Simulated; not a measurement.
# Simulated STM of W(110)-(2x1) missing row, part 2 of 3

Wanted: filled- and empty-state images of W(110)-(2x1) missing row.

Plane-wave DFT, PBE, built-in PAW (the session's first sound run).

So far, work function, upper face (eV): step 2 (relaxing the slab) 3.77.

### Step 3. Images and spectra

This step: plane-wave DFT, PBE, built-in PAW; Tersoff-Hamann images.

In the Tersoff-Hamann model the current follows the density of the states between the Fermi level and the bias, at the tip's place. That density is a faint tail, so the mesh is dense, empty bands are added and converged tightly, and narrow windows give the spectrum.

File input.yaml:

```yaml
crystal:
  lattice:
    - [5.4732805519, 0.0, 0.0]
    - [0.9122134253, 2.5801291957, 0.0]
    - [0.0, 0.0, 23.7033722856]
  atoms:
    - { symbol: W, position: [0.0, 0.0, 0.3585987638] }
    - { symbol: W, position: [0.5, 0.0, 0.3585987638] }
    - { symbol: W, position: [0.25, 0.5, 0.4528662546] }
    - { symbol: W, position: [0.75, 0.5, 0.4528662546] }
    - { symbol: W, position: [-0.0031778181, -0.001810738, 0.549211062] }
    - { symbol: W, position: [0.5031778181, 0.001810738, 0.549211062] }
    - { symbol: W, position: [0.25, 0.5, 0.6323414769] }
kpoints:
  mp_grid: { grid: [12, 24, 1] }
hamiltonian:
  xc: pbe
scf:
  occupations: { method: fermi_dirac, width: 0.05 }
  convergence: { dr2_threshold: 1.0e-09 }
  n_extra_bands: 17
efield:
  axis: 3
  dipole_correction: true
  ramp_position: 0.97
  ramp_width: 0.06
output:
  band_densities:
    - { e_range: [-0.2, 0] }
    - { e_range: [-0.7, 0] }
    - { e_range: [-1.5, 0] }
    - { e_range: [0, 0.2] }
    - { e_range: [0, 0.7] }
    - { e_range: [0, 1.5] }
    - { e_range: [-2.0, -1.8] }
    - { e_range: [-1.8, -1.6] }
    - { e_range: [-1.6, -1.4] }
    - { e_range: [-1.4, -1.2] }
    - { e_range: [-1.2, -1.0] }
    - { e_range: [-1.0, -0.8] }
    - { e_range: [-0.8, -0.6] }
    - { e_range: [-0.6, -0.4] }
    - { e_range: [-0.4, -0.2] }
    - { e_range: [0.2, 0.4] }
    - { e_range: [0.4, 0.6] }
    - { e_range: [0.6, 0.8] }
    - { e_range: [0.8, 1.0] }
    - { e_range: [1.0, 1.2] }
    - { e_range: [1.2, 1.4] }
    - { e_range: [1.4, 1.6] }
    - { e_range: [1.6, 1.8] }
    - { e_range: [1.8, 2.0] }
  band_residual_tolerance: 0.0001
  dos: { projected: true, e_range: [-5, 4] }
  write_potential: true
  write_density: true
  volumetric_format: npy
```

Run with:

```sh
$ dft run input.yaml --threads 4 --pin off --max-ram 6144MiB --backend cpu --events-out ev --progress --plain --runs-dir out
```

Numbers of over 12 decimals in the logs are rounded to 6 here.

What it wrote:

```text
[...]
Crystal: 7 atoms, lattice volume = 334.734 Å³
Basis set: ecut = 420 eV, 6591 PW (Γ)
Bands: 66, of which v1, the nominal top of the filled ones, is band 49 counted from 1 (48 counted from 0)
Symmetry: 2 space group operations
[...]
k-points: 146 of 288
[...]
SCF iter   1: F=—  HF=-72687.030088 eV  |F-HF|=—  |Δ(HF+E_count)|=         —  Δρ=8.81e-3  dr2=2.92e0  ethr=1.77e-3  p=0.071 e·Å  D=3.82e-2 V/Å  ΔV_dip=-0.90 eV  dr2_dipole=1.85e-1  V_vac-E_F(+/−)=4.24/5.15 eV  ⟨swp⟩=8.5  Hψ=44716  notcnv=0  defer=281
[...]
SCF iter  11: F=-72686.906296 eV  HF=-72686.906296 eV  |F-HF|=1.02e-10  |Δ(HF+E_count)|=   2.11e-9  Δρ=1.62e-7  dr2=2.78e-10  ethr=1.02e-12  p=0.087 e·Å  D=4.69e-2 V/Å  ΔV_dip=-1.11 eV  dr2_dipole=5.36e-11  V_vac-E_F(+/−)=3.77/4.88 eV  ⟨swp⟩=17.3  Hψ=38937  notcnv=0
SCF 1 converged in 11 iterations: F = -72686.906296 eV  dr2 = 2.78e-10
[...]
WARN: The output density's exchange-correlation potential varies sharply where the density is thin. Do not read a vacuum level from v_tot or v_xc, or from such a field of the output density. On a cell that repeats whose density bears no net charge and no dipole along the vacuum's axis use v_es (v_loc + v_h of the components); under efield.dipole_correction with no amplitude use v_es + v_field, which holds any externa [...]
SCF converged after 11 iterations
Free energy (F): -72686.906296 eV
[...]
Internal energy: -72686.855860 eV  (E = F + TS)
E sigma→0 (E₀):  -72686.881078 eV
Entropy (-TS):   -0.050436 eV (-7.205 meV/atom)
Fermi energy:    4.667242 eV
Dipole field:    D = 0.046931 V/Å  (p = 0.086815 e·Å, saw-weighted, corrected)
Work function:   Φ+ = 3.7717 eV   Φ− = 4.8841 eV
[...]
--- Band table (eV; the first three rows and the last of 146) ---
  k-point 0: bands = [... 45 lower, 3.6754, 3.7213, 4.6528, 4.6529, 5.2547, 5.9769, 5.9871, 6.4098, ... 13 higher]
  k-point 1: bands = [... 45 lower, 3.6023, 3.6904, 4.5677, 4.6605, 5.1231, 5.7970, 5.9464, 6.2815, ... 13 higher]
  k-point 2: bands = [... 45 lower, 3.4705, 3.6387, 4.3467, 4.6303, 4.8228, 5.3776, 5.7755, 6.0060, ... 13 higher]
  k-point 145: bands = [... 45 lower, 3.7690, 3.8339, 3.9518, 4.3420, 4.9780, 5.0219, 5.5382, 5.7860, ... 13 higher]
--- Band densities, each state counted as filled ---
  window                                       electrons  max residual (eV)  cut levels
  e_range: [-0.2, 0]                            1.194444             7.0e-6           0
  e_range: [-0.7, 0]                            3.854167             7.0e-6           0
  e_range: [-1.5, 0]                            9.680556             7.0e-6           0
  e_range: [0, 0.2]                             1.166667             4.7e-5           0
  e_range: [0, 0.7]                             4.590278             4.9e-5           0
  e_range: [0, 1.5]                             9.861111             4.9e-5           0
  e_range: [-2, -1.8]                           1.937500             2.6e-6           0
  e_range: [-1.8, -1.6]                         2.027778             2.7e-6           0
  e_range: [-1.6, -1.4]                         1.944444             2.6e-6           0
  e_range: [-1.4, -1.2]                         2.013889             2.5e-6           0
  e_range: [-1.2, -1]                           1.423611             2.6e-6           0
  e_range: [-1, -0.8]                           1.013889             2.6e-6           0
  e_range: [-0.8, -0.6]                         1.006944             2.7e-6           0
  e_range: [-0.6, -0.4]                         1.138889             3.3e-6           0
  e_range: [-0.4, -0.2]                         0.979167             3.1e-6           0
  e_range: [0.2, 0.4]                           1.409722             4.9e-5           0
  e_range: [0.4, 0.6]                           1.326389             4.9e-5           0
  e_range: [0.6, 0.8]                           1.305556             4.9e-5           0
  e_range: [0.8, 1]                             1.312500             3.5e-5           0
  e_range: [1, 1.2]                             1.340278             4.4e-5           0
  e_range: [1.2, 1.4]                           1.256944             3.3e-5           0
  e_range: [1.4, 1.6]                           1.423611             3.5e-5           0
  e_range: [1.6, 1.8]                           1.618056             3.5e-5           0
  e_range: [1.8, 2]                             2.076389             3.5e-5           0
```

Wall time 2.3 min (4 threads of Arm Neoverse V1, shared host); peak memory 3.1 GiB; 9 min of CPU time.

Reading the cycles: dr2 is the Hartree energy of the density residual (eV), the measure of convergence; HF is the Harris–Foulkes estimate of the energy, which meets the free energy F at convergence.

This step gave:

```yaml
energy_at_zero_smearing: -72686.8811 eV
work_function_upper_face: 3.772 eV
work_function_lower_face: 4.884 eV
dipole_along_the_normal: 0.08682 e·Å
decay_constant_at_minus_0p2_v: 1.063 Å⁻¹
decay_constant_at_minus_0p7_v: 1.082 Å⁻¹
decay_constant_at_minus_1p5_v: 1.106 Å⁻¹
decay_constant_at_plus_0p2_v: 1.057 Å⁻¹
decay_constant_at_plus_0p7_v: 0.9583 Å⁻¹
decay_constant_at_plus_1p5_v: 0.8917 Å⁻¹
step_between_the_vacuum_levels: -1.112 eV
```

Tip height over the top atom over a1 and a2. Constant current at the density 2.083e-05 e/Å^3, sample bias +0.2 V.

Ten even steps from '0' (3.63 Å) to '9' (4.20 Å):
```
67899999876431000134
67899999876431000134
67899999876531000134
67899999876531000134
67899999876531000134
67899999876531000134
67899999876431000134
67889999876431000134
67889999876431000134
67889998876431000134
67899998876431000134
67899998876431000134
67899999876431000134
67899999876431000135
67899999876431000135
67899999876431000135
67899999876431000135
67899999876431000134
67899999876431000134
67899999876431000134
```
Columns: a1 from 0 to 0.95; rows upwards: a2 from 0 to 0.95.

Tip height over the top atom over a1 and a2. Constant current at the density 2.166e-04 e/Å^3, sample bias +0.7 V.

Ten even steps from '0' (3.58 Å) to '9' (4.22 Å):
```
67899999876431000134
67899999876431000134
67899999876431000134
67899999876431000134
67899999876431000134
67899999876431000134
67899999876431000134
67899999876431000134
67899999876431000134
67899999876431000134
67899999876431000134
67899999876431000134
67899999876431000134
67899999876431000134
67899999876431000134
67899999876431000134
67899999876431000134
67899999876431000134
67899999876431000134
67899999876431000134
```
Columns: a1 from 0 to 0.95; rows upwards: a2 from 0 to 0.95.

Tip height over the top atom over a1 and a2. Constant current at the density 5.096e-04 e/Å^3, sample bias +1.5 V.

Ten even steps from '_' (3.62 Å) to '@' (4.21 Å):
```
**##%%@@@@@@@@@@%%##**==--..______..--==
**##%%@@@@@@@@@@%%##**==--..______..--==
**##%%@@@@@@@@@@%%##**==--..______..--==
**##%%@@@@@@@@@@%%##**==--..______..--==
**##%%@@@@@@@@@@%%##**==--..______..--==
**##%%@@@@@@@@@@%%##**==--..______..--==
**##%%@@@@@@@@@@%%##**==--..______..--==
**##%%@@@@@@@@@@%%##**==--..______..--==
**##%%@@@@@@@@@@%%##**==--..______..--==
**##%%@@@@@@@@@@%%##**==--..______..--==
**##%%@@@@@@@@@@%%##**==--..______..--==
**##%%@@@@@@@@@@%%##**==--..______..--==
**##%%@@@@@@@@@@%%##**==--..______..--==
**##%%@@@@@@@@@@%%##**==--..______..--==
**##%%@@@@@@@@@@%%##**==--..______..--==
**##%%@@@@@@@@@@%%##**==--..______..--==
**##%%@@@@@@@@@@%%##**==--..______..--==
**##%%@@@@@@@@@@%%##**==--..______..--==
**##%%@@@@@@@@@@%%##**==--..______..--==
**##%%@@@@@@@@@@%%##**==--..______..--==
```
Columns: a1 from 0 to 0.95; rows upwards: a2 from 0 to 0.95.

Tip height over the top atom over a1 and a2. Constant current at the density 7.254e-05 e/Å^3, sample bias -1.5 V.

Ten even steps from '0' (3.58 Å) to '9' (4.21 Å):
```
67899999876531000135
67899999876531000135
67899999876531000134
67899999876531000134
67899999876531000134
67899999876531000134
67899999876531000134
67899999876531000134
67899999876531000134
67899999876431000134
67899999876431000135
67899999876431000135
67899999876431000135
67899999876431000135
67899999876431000135
67899999876431000135
67899999876431000135
67899999876531000135
67899999876531000135
67899999876531000135
```
Columns: a1 from 0 to 0.95; rows upwards: a2 from 0 to 0.95.

Density over a1 and a2. Constant height 4 Å over the top atom, sample bias +0.2 V.

Ten even steps from '_' (1.07 × 1e-5 e/Å³) to '@' (3.27 × 1e-5 e/Å³):
```
==**##%%@@@@@@%%##**==--..__________..::
==++##%%@@@@@@%%##**==--..__________..::
==++##%%@@@@@@%%##**==--..__________..::
==++##%%@@@@@@%%##**==--..__________..::
==++##%%@@@@@@%%##**==--..__________..::
==++##%%@@@@@@%%##**==--..__________..::
==++**%%%%@@@@%%##++==--..__________..::
==++**%%%%@@%%%%##++==--..__________..::
==++**%%%%@@%%%%##++==::..__________..::
==++##%%%%@@%%%%##++==::..__________..::
==++##%%%%@@%%%%**++==::..__________..::
==++##%%%%@@%%%%**++==::..__________..--
==++##%%@@@@%%%%**++==::..__________..--
==**##%%@@@@@@%%##++==::..__________..--
==**##%%@@@@@@%%##++==::..__________..--
==**##%%@@@@@@%%##++==::..__________..--
==**##%%@@@@@@%%##++==::..__________..--
==**##%%@@@@@@%%##++==::..__________..--
==**##%%@@@@@@%%##**==::..__________..--
==**##%%@@@@@@%%##**==--..__________..--
```
Columns: a1 from 0 to 0.95; rows upwards: a2 from 0 to 0.95.

The local density of states 4 A over the top atom by energy, zero at the Fermi level; values in e/(Å³ eV):

```csv
energy (eV),mean over the cell,over W (atom 7)
-1.90,1.5e-5,2.3e-5
-1.70,2.8e-5,4.0e-5
-1.50,2.5e-5,3.5e-5
-1.30,3.2e-5,5.1e-5
-1.10,3.2e-5,5.6e-5
-0.90,1.8e-5,2.7e-5
-0.70,2.3e-5,3.5e-5
-0.50,5.7e-5,8.6e-5
-0.30,5.6e-5,8.4e-5
-0.10,1.4e-4,2.1e-4
0.10,1.0e-4,1.5e-4
0.30,2.4e-4,3.7e-4
0.50,4.7e-4,7.3e-4
0.70,4.5e-4,6.7e-4
0.90,3.0e-4,4.3e-4
1.10,3.8e-4,5.0e-4
1.30,3.2e-4,4.6e-4
1.50,5.7e-4,8.0e-4
1.70,4.5e-4,6.5e-4
1.90,4.3e-4,6.2e-4
```

States from -0.7 to 0 eV. The planar mean of the window's density by height over the top atom:

```csv
height over the top atom (Å),planar mean of the window's density (e/Å³)
1.50,0.00815
1.75,0.00524
2.00,0.00328
2.25,0.00201
2.50,0.00121
2.75,7.3e-4
3.00,4.3e-4
3.25,2.6e-4
3.50,1.5e-4
3.75,8.8e-5
4.00,5.1e-5
4.25,3.0e-5
4.50,1.7e-5
4.75,9.9e-6
5.00,5.7e-6
5.25,3.3e-6
5.50,1.9e-6
5.75,1.1e-6
6.00,6.2e-7
6.25,3.6e-7
6.50,2.0e-7
6.75,1.2e-7
7.00,6.6e-8
```

Projected DOS per atom over height of the atomic layer and energy from the Fermi level. Layers: W2 W2 W2 W from below.

Values in states/eV, 22 rows by 4 columns, each cell a mean:
```
1.29 1.32 1.43 1.37
1.55 1.40 1.36 1.41
1.21 1.32 1.18 1.55
1.06 1.09 1.02 1.18
0.99 0.81 0.82 0.96
1.01 0.75 0.74 1.06
1.05 0.64 0.70 1.40
1.00 0.60 0.64 1.49
0.89 0.54 0.50 1.36
0.98 0.41 0.44 1.37
0.98 0.47 0.46 1.16
1.48 0.84 0.97 1.93
1.82 0.85 1.22 2.01
1.37 0.98 1.39 1.74
1.19 0.89 1.24 1.16
1.12 1.11 1.20 0.99
1.53 2.02 2.03 1.18
0.74 1.10 1.25 0.81
0.38 0.49 0.60 0.51
0.66 0.78 0.68 0.59
1.02 1.28 0.89 0.62
0.55 1.10 0.75 0.49
```
Columns: height of the atomic layer (Å) from 8.5 to 15.0 (not evenly spaced); rows upwards: energy from the Fermi level (eV) from -4.97 to 2.87.

Band density in the ca plane at fractional y = 0.000, with atoms of W within 0.2 Å of it.

Ten steps, logarithmic in the rise over the least value, from '0' (0.00 × 1e-2 Å⁻³) to '9' (2.78 × 1e-2 Å⁻³), each cell a mean:
```
00001234678999975345567898987655544321100000
00001234678899865556666898887654433211000000
00001234567877655666655677776543322111000000
00001234567776555677655667776443222110000000
00001234567877655666655677776543322111000000
00001234678899865555666898887654433211000000
00001234678999975345567888987665544321100000
00001234678989975445567988887666665432100000
00001234678999875555567999977677876543210000
00001234678888765666556777776678987653210000
00001235678876555666544455666679998653210000
00001235678876555666544555666679998653210000
00001234678888765566556777876678987653210000
00001234678999975555567999977677876543210000
00001234678989975445567988887666665432100000
```
Columns run along c (16.0 Å, from fractional 0.17 to 0.84 of the cell), rows up along a (5.5 Å). Atoms in or near the plane, at fractional coordinates: W at (0.36, 0.00), W at (0.36, 0.50), W at (0.55, 0.00), W at (0.55, 0.50).

Band density in the ca plane at fractional y = 0.000, with atoms of W within 0.2 Å of it.

Ten steps, logarithmic in the rise over the least value, from '0' (0.00 Å⁻³) to '9' (0.11 Å⁻³), each cell a mean:
```
00001134567899964334556787887655433211000000
00001134568899864445555787876544322110000000
00001134578887655555545677776543221100000000
00001134578887555566544566665433211100000000
00001134578887655555545677776543221100000000
00001134568899864445555787886554322110000000
00001134567899964334556787887655443211000000
00001134567889864334557887876666554321000000
00001134568999865445557888876667765432100000
00001234578888755555555677765678876532100000
00001234678886555666544445555689987542100000
00001234678886555666544455555679987542100000
00001234578998755555555677766678876532100000
00001134568899865445557888876667765432100000
00001134567889864334557887877666554321000000
```
Columns run along c (16.0 Å, from fractional 0.17 to 0.84 of the cell), rows up along a (5.5 Å). Atoms in or near the plane, at fractional coordinates: W at (0.36, 0.00), W at (0.36, 0.50), W at (0.55, 0.00), W at (0.55, 0.50).

Band density in the ca plane at fractional y = 0.000, with atoms of W within 0.2 Å of it.

Values in Å⁻³, 8 rows by 16 columns, each cell a mean:
```
0.00 0.00 0.01 0.07 0.21 0.11 0.02 0.03 0.09 0.13 0.06 0.02 0.01 0.00 0.00 0.00
0.00 0.00 0.01 0.07 0.13 0.04 0.04 0.03 0.05 0.11 0.04 0.01 0.00 0.00 0.00 0.00
0.00 0.00 0.01 0.07 0.16 0.06 0.03 0.03 0.06 0.11 0.04 0.01 0.00 0.00 0.00 0.00
0.00 0.00 0.01 0.07 0.20 0.11 0.02 0.03 0.11 0.12 0.07 0.03 0.01 0.00 0.00 0.00
0.00 0.00 0.01 0.07 0.21 0.11 0.02 0.03 0.12 0.13 0.07 0.06 0.03 0.00 0.00 0.00
0.00 0.00 0.01 0.07 0.13 0.05 0.04 0.04 0.03 0.04 0.04 0.11 0.05 0.01 0.00 0.00
0.00 0.00 0.01 0.07 0.16 0.06 0.04 0.04 0.05 0.07 0.05 0.10 0.04 0.01 0.00 0.00
0.00 0.00 0.01 0.07 0.20 0.12 0.02 0.03 0.13 0.13 0.07 0.05 0.02 0.00 0.00 0.00
```
Columns run along c (16.0 Å, from fractional 0.17 to 0.84 of the cell), rows up along a (5.5 Å). Atoms in or near the plane, at fractional coordinates: W at (0.36, 0.00), W at (0.36, 0.50), W at (0.55, 0.00), W at (0.55, 0.50).

By hand: a state at energy E under a flat barrier decays with κ = 0.512 √(barrier in eV) Å⁻¹. For the window at +0.2 V the mean barrier is 3.77 − (+0.10) = 3.67 eV, so κ = 0.98 Å⁻¹ for states at the zone centre; the fit gives 1.06 Å⁻¹. It is larger, as for states with momentum along the surface, which decay faster.

Over the biases and setpoints the corrugation runs from 0.57 to 0.67 Å.

### Step 4. Another functional: hamiltonian.xc = "r2scan"

This step: plane-wave DFT, r2SCAN, built-in PAW; Tersoff-Hamann images, but for the change named below.

The geometry is kept and the functional is r2SCAN; other changes against the main runs: but for the change named below files and cutoff 420 → 500.

input.yaml, the sections that differ from step 3:

```yaml
hamiltonian:
  xc: r2scan
output:
  band_densities: [{ e_range: [-0.7, 0] }, { e_range: [0, 0.7] }]
  write_potential: true
  write_density: true
  volumetric_format: npy
# crystal, kpoints, scf, efield: as in step 3
```

What it wrote:

```text
[...]
Crystal: 7 atoms, lattice volume = 334.734 Å³
Basis set: ecut = 500 eV, 8411 PW (Γ), exchange–correlation on 160×80×720 points (64 copies of the dense FFT grid, shifted against one another)
Bands: 66, of which v1, the nominal top of the filled ones, is band 49 counted from 1 (48 counted from 0)
Symmetry: 2 space group operations
[...]
k-points: 146 of 288
[...]
SCF iter   1: F=—  HF=-72773.651306 eV  |F-HF|=—  |Δ(HF+E_count)|=         —  Δρ=9.53e-3  dr2=3.03e0  dr2_τ=3.57e-1  ethr=1.77e-3  p=0.071 e·Å  D=3.82e-2 V/Å  ΔV_dip=-0.90 eV  dr2_dipole=9.83e-2  V_vac-E_F(+/−)=4.38/5.28 eV  ⟨swp⟩=8.7  Hψ=45148  notcnv=0  defer=401
[...]
SCF iter  11: F=-72773.628129 eV  HF=-72773.628129 eV  |F-HF|=4.80e-10  |Δ(HF+E_count)|=   3.29e-9  Δρ=2.16e-7  dr2=2.69e-10  dr2_τ=1.75e-11  ethr=1.02e-12  p=0.093 e·Å  D=5.03e-2 V/Å  ΔV_dip=-1.19 eV  dr2_dipole=7.42e-12  V_vac-E_F(+/−)=3.75/4.94 eV  ⟨swp⟩=13.9  Hψ=34791  notcnv=0
SCF 1 converged in 11 iterations: F = -72773.628129 eV  dr2 = 2.69e-10
[...]
SCF converged after 11 iterations
Free energy (F): -72773.628129 eV
[...]
Internal energy: -72773.582951 eV  (E = F + TS)
E sigma→0 (E₀):  -72773.605540 eV
Entropy (-TS):   -0.045178 eV (-6.454 meV/atom)
Fermi energy:    4.607286 eV
Dipole field:    D = 0.050316 V/Å  (p = 0.093078 e·Å, saw-weighted, corrected)
Work function:   Φ+ = 3.7502 eV   Φ− = 4.9428 eV
[...]
--- Band table (eV; the first three rows and the last of 146) ---
  k-point 0: bands = [... 45 lower, 3.5122, 3.5505, 4.5101, 4.5802, 5.1313, 5.8751, 6.0404, 6.5442, ... 13 higher]
  k-point 1: bands = [... 45 lower, 3.4366, 3.5226, 4.4273, 4.5945, 4.9978, 5.7108, 5.9818, 6.3721, ... 13 higher]
  k-point 2: bands = [... 45 lower, 3.3101, 3.4883, 4.2130, 4.5553, 4.7137, 5.3098, 5.7903, 6.0483, ... 13 higher]
  k-point 145: bands = [... 45 lower, 3.6048, 3.6730, 3.8290, 4.2852, 4.9634, 5.0176, 5.4648, 5.8317, ... 13 higher]
--- Band densities, each state counted as filled ---
  window                                       electrons  max residual (eV)  cut levels
  e_range: [-0.7, 0]                            3.562500             6.2e-6           0
  e_range: [0, 0.7]                             4.312500             3.4e-4           0
```

Elapsed: 4 min, on 4 threads; peak memory 4.4 GiB.

This step gave:

```
energy at zero smearing        : -72773.6055 eV
work function, upper face      : 3.750 eV
work function, lower face      : 4.943 eV
dipole along the normal        : 0.09308 e·Å
decay constant at -0.7 V       : 1.112 Å⁻¹
decay constant at +0.7 V       : 0.9894 Å⁻¹
step between the vacuum levels : -1.193 eV
```

The work function comes to 3.75 eV, -0.02 eV from the first level.

[end of part 2 of 3]

[Logs are printed without paths, hosts, clocks, repeated set-up lines and the standing remarks that a program may print on its own settings, such as how far it seeks lower states.]

[Hosts, paths, dates, database ids (printed as entryN), source tags and the programs' standing remarks are cut or masked in the printed files.]
